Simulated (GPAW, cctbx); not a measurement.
# BaO: deformation density and structure factors from DFT

Question: by how much does bonding change the X-ray structure factors of BaO, how firmly does DFT give the change, and what does a routine refinement make of it?

The structure was built from the NiAs structure type, with a starting volume within about 10 % of a database entry's, and then relaxed; it need not be the stable form. All numbers below are calculated.

### 1. Relax the structure

The density hangs on the geometry, so cell and atoms are relaxed first, with the symmetry held. The cutoff is set higher than for the density because stress converges slowly with plane waves.

Settings: GPAW 26.7.0, PBE, 900 eV, 4×4×3 k-points (along the axes of the calculation cell), Fermi–Dirac width 0.05 eV, BFGS to 0.03 eV/Å.

```text
cell
1.0
     4.032927244    0.000000000    0.000000000
    -2.016463622    3.492617445    0.000000000
     0.000000000    0.000000000    6.080119252
Ba O
2 2
Direct
0.000000000 0.000000000 0.000000000
0.000000000 0.000000000 0.500000000
0.333333333 0.666666667 0.250000000
0.666666667 0.333333333 0.750000000
```

```console
$ OMP_NUM_THREADS=1 mpirun -n 4 gpaw python run.py > gpaw.log
```

```text
BFGS:    0      -22.846894        2.623751
BFGS:    1      -22.953719        2.359200
BFGS:    2      -23.283590        1.402755
BFGS:    3      -23.468976        0.550865
...
BFGS:    6      -23.527508        0.143792
BFGS:    7      -23.529459        0.073616
BFGS:    8      -23.529884        0.012119
cell  3.8563 3.8563 6.8105  90.00 90.00 120.00
volume 87.710 A^3, largest force 0.000 eV/A, largest stress 0.09 GPa
```

The cell moved far, while the k-mesh and basis were chosen for the start, so the final shape may be somewhat biased.

After 8 steps the volume has changed by +2.4 % and the energy by -0.683 eV; the largest stress left is 0.09 GPa. It took 98 s on 4 cores of Arm Neoverse N1 (shared host), peak memory 0.97 GiB.

Relaxed structure: P6_3/mmc (no. 194), a = 3.8563 Å, b = 3.8563 Å, c = 6.8105 Å, α = 90.00°, β = 90.00°, γ = 120.00°.

| atom | mult. | x | y | z |
| --- | --- | --- | --- | --- |
| Ba1 | 2 | 0 | 0 | 0 |
| O1 | 2 | 1/3 | 2/3 | 1/4 |

### 2. The all-electron density

X-rays see the whole electron density, so the PAW density is rebuilt with its core regions. Subtracting spherical free atoms from the same code cancels the cores and leaves the deformation density Δρ, the part due to bonding.

Settings: PBE, 550 eV, 6×6×3 k-points (along the axes of the calculation cell), Fermi–Dirac width 0.05 eV; primitive cell of 4 atoms.

```console
$ OMP_NUM_THREADS=1 mpirun -n 4 gpaw python run.py > gpaw.log
```

```text
|iter:   1|       0s |  -26.792494 | +0.29 |       |
|iter:   2|       1s |  -25.663394 | -1.33 | -0.89 |
|iter:   3|       1s |  -23.201505 | -0.60 | -0.95 |
...
|iter:   8|       6s |  -23.149211c| -5.91 | -3.48 |
|iter:   9|       7s |  -23.149212c| -6.85 | -4.18c|
|iter:  10|       7s |  -23.149212c| -7.50c| -4.78c|
```

```text
grid (42, 42, 80)  electrons 128.000  moved by bonding 1.178 e
deformation density beyond 0.5 A of the nuclei: max 0.150, min -0.047 e/A^3
atom        x       y       z   Voronoi charge  moment
Ba1    0.0000  0.0000  0.0000      0.345       0.00
Ba2    0.0000  0.0000  0.5000      0.345       0.00
O 3    0.3333  0.6667  0.2500     -0.345       0.00
O 4    0.6667  0.3333  0.7500     -0.345       0.00
mean inner potential of superposed free atoms 20.910 V
total magnetic moment 0.000 muB
```

Deformation density in a plane through the shortest contact of the Ba atom at the origin, in 0.01 e/Å³ (clipped at ±99); x from -1.6 to 4.4 Å, y from 2.4 down to -2.4 Å:

```text
 -1   3  10   8   .  12   6   1   0  -1  -2   .  -3   0   0   4
 -2   0   6   9  10   7   2  -1  -1   0  -1  -1   0  -1  -2   0
 -3  -2   0   2   3   1  -1  -3  -3  -1   0   0  -1  -2  -3  -2
 -2  -3  -2   0   0   0  -2  -3  -3   0   2   3   2  -1  -2  -3
 -1  -2   0   0  -1   0   0  -2   0   4   9  10   9   3  -1  -3
  2   0   0  -3   .  -3   0   0   2   9  13   .  13   8   1  -2
  3   0  -2   .   .   .  -1   0   3  10   .   .   .  10   2  -2
  2   0   0  -3   .  -3   0   0   2   9  13   .  13   9   1  -2
  0  -2   0   0  -2   0   0  -2  -1   3   8   9   9   4   0  -2
 -3  -3  -2   0   0   0  -2  -3  -2  -1   1   2   1   0  -1   0
 -3  -3  -1   1   3   2   0  -2  -3  -3  -2  -2  -2  -2   0   0
 -1  -1   2   7  10   9   6   0  -2  -3  -4  -4  -3  -2   0   0
  0   1   6  12   .   8  10   3  -1  -3  -4  -4  -3  -2   0   0
```

Atoms in or within 0.15 Å of the plane: Ba (0.0, 0.0), O (2.8, 0.0) Å. Dots mark points within about 0.45 Å of a nucleus; large values next to them are atomic features.

O gains most (-0.34 e) and Ba loses most (+0.34 e), as electronegativity suggests. Such charges fall far short of formal ones, since overlapping free atoms already put density on their neighbours. Along the shortest contact from the Ba atom at the map's origin, Ba–O at 2.80 Å, Δρ is +0.01 e/Å³ at the midpoint and highest, +0.13, 2.23 Å from Ba (points within 0.5 Å of a nucleus left out): little piles up between the atoms, as in an ionic contact (the run has a band gap). Point values carry grid noise of about 0.01 e/Å³. The run needed 10 iterations, 15 s.

### 3. Structure factors

The Fourier components of Δρ, added to those of the free atoms, give the static X-ray structure factors; the Mott–Bethe relation turns them into the Fourier components V of the potential that fast electrons feel.

```text
static structure factors of the conventional cell: F in electrons, V (Mott-Bethe) in volts
   h  k  l      d  |F| table  |F| free   |F| DFT   change   |V| free  |V| DFT  change %
   0  0  2  3.4053    83.052    83.161    82.335   -0.826     7.780    8.280      6.4
   1  0  0  3.3397    89.249    89.314    89.053   -0.260     8.560    8.712      1.8
   1  0  1  2.9985    10.721    10.651    11.430    0.780     1.506    1.140    -24.3
   1  0  2  2.3843    93.384    93.384    93.661    0.277     7.907    7.825     -1.0
   1  1  0  1.9281    91.109    91.131    91.205    0.074     7.163    7.149     -0.2
   1  0  3  1.8775     7.900     7.864     7.914    0.050     1.104    1.095     -0.8
   0  0  4  1.7026    86.217    86.249    86.168   -0.081     6.325    6.337      0.2
   1  1  2  1.6778    69.167    69.249    69.169   -0.080     3.936    3.947      0.3
   2  0  0  1.6698    73.147    73.215    73.129   -0.087     4.486    4.498      0.3
   2  0  1  1.6218     6.896     6.879     6.858   -0.021     0.959    0.962      0.3
   1  0  4  1.5169    70.399    70.436    70.405   -0.031     4.036    4.039      0.1
   2  0  2  1.4993    77.408    77.433    77.356   -0.078     5.000    5.009      0.2
   2  0  3  1.3451     5.656     5.663     5.598   -0.064     0.775    0.781      0.8
   1  1  4  1.2763    74.523    74.522    74.428   -0.094     4.552    4.560      0.2
```

The largest X-ray change is -0.83 e on 002, 1.0 % of |F|. For electrons V goes as (Z − F)/g², so a change of F counts against Z − F, which is small at low angle and wherever the atoms' terms cancel: |V| of 101 moves by -24.3 % (1.51 to 1.14 V) against +7.3 % in |F|. The last three rows change by 0.09 e or less, against 0.83 e at the top: the effect is concentrated at low angle. The tabulated Hartree–Fock atoms differ from the free DFT atoms by up to 0.11 e, so the choice of reference atom matters too.

### 4. Which functional?

The same geometry is run with other functionals, to see whether the bonding signal is larger than the spread between approximations. Free atoms are LDA for LDA and PBE otherwise. Any other changed setting is in the row's label.

| run | ΔF 002 (e) | ΔF 101 (e) | ΔF 102 (e) | q(O) (e) | moved (e) | time |
| --- | --- | --- | --- | --- | --- | --- |
| PBE | -0.826 | +0.780 | +0.277 | -0.345 | 1.178 | 15 s |
| LDA | -0.802 | +0.742 | +0.258 | -0.336 | 1.133 | 13 s |
| revPBE | -0.834 | +0.798 | +0.293 | -0.347 | 1.219 | 14 s |

At the base's settings ΔF(002) spans -0.834 to -0.802 e, a spread of 4 % of the PBE value; over the three listed reflections the spread is at most 13 %, so sign and size hold across the functionals. Times are from shared hosts.

### 5. Refining ordinary atoms against data with bonding

Routine crystallography fits spherical atoms. To see the bias, intensities are simulated from tabulated atoms plus the DFT change ΔF, so that bonding alone can misfit (3800 reflections of the full sphere, merged to the counts below, to 0.45 Å, 0.5 % proportional noise plus counting noise, assumed isotropic U as listed, Δρ smeared by the mean U) and refined with cctbx over different ranges.

| range | data | R1 | GooF | U Ba1 (true 0.0049) | U O1 (true 0.0092) | largest shift (Å) | Δρ max, min (e/Å³) |
| --- | --- | --- | --- | --- | --- | --- | --- |
| all data | 227 | 0.0023 | 1.40 | 0.0049 | 0.0093 | 0.0000 | 0.28, -0.17 |
| low resolution, d > 0.84 | 43 | 0.0025 | 2.63 | 0.0049 | 0.0095 | 0.0000 | 0.16, -0.08 |
| high order, d < 0.75 | 170 | 0.0022 | 0.93 | 0.0049 | 0.0092 | 0.0000 | 0.17, -0.13 |
| occupancies free, d > 0.7 | 69 | 0.0024 | 1.73 | 0.0049 | 0.0109 | 0.0000 | 0.12, -0.10 |

With all data GooF is 1.40, so the misfit of spherical atoms stands above the noise; the top residual peak lies 0.00 Å from O and 2.80 Å from Ba, on the atom. No U is off by more than 3 s.u. at low resolution. Symmetry fixes every coordinate, so the shifts are zero by construction. With Ba1 held at 1 and the scale free, the other occupancies refine to O1 1.038(0.006), on sites that are all full: they absorb part of the misfit, and only ratios to the fixed site mean anything.

### 6. Answer

Bonding moves 1.18 e in the primitive cell of BaO and changes the structure factors of the conventional cell in the table above by at most 0.83 e (002, 1.0 %), and among reflections above 2 % of the strongest by up to 7.3 % (101). The shortest bond, Ba–O, has Δρ = +0.01 e/Å³ at its midpoint, which with the charge transfer marks a mainly ionic contact. At the base's settings ΔF(002) spans -0.834 to -0.802 e, a spread of 4 % of the PBE value; over the three listed reflections the spread is at most 13 %, so sign and size hold across the functionals. With all data GooF is 1.40, so the misfit of spherical atoms stands above the noise. Limits: static density, frozen cores, no spin–orbit coupling.

[Outputs are excerpts: Python notices, other lines and further rows are left out; steps that failed or that the build refused (PBEsol, TPSS) are not shown.]

[Logs are printed without paths, hosts, clocks, repeated set-up lines and the standing remarks that a program may print on its own settings, such as how far it seeks lower states.]
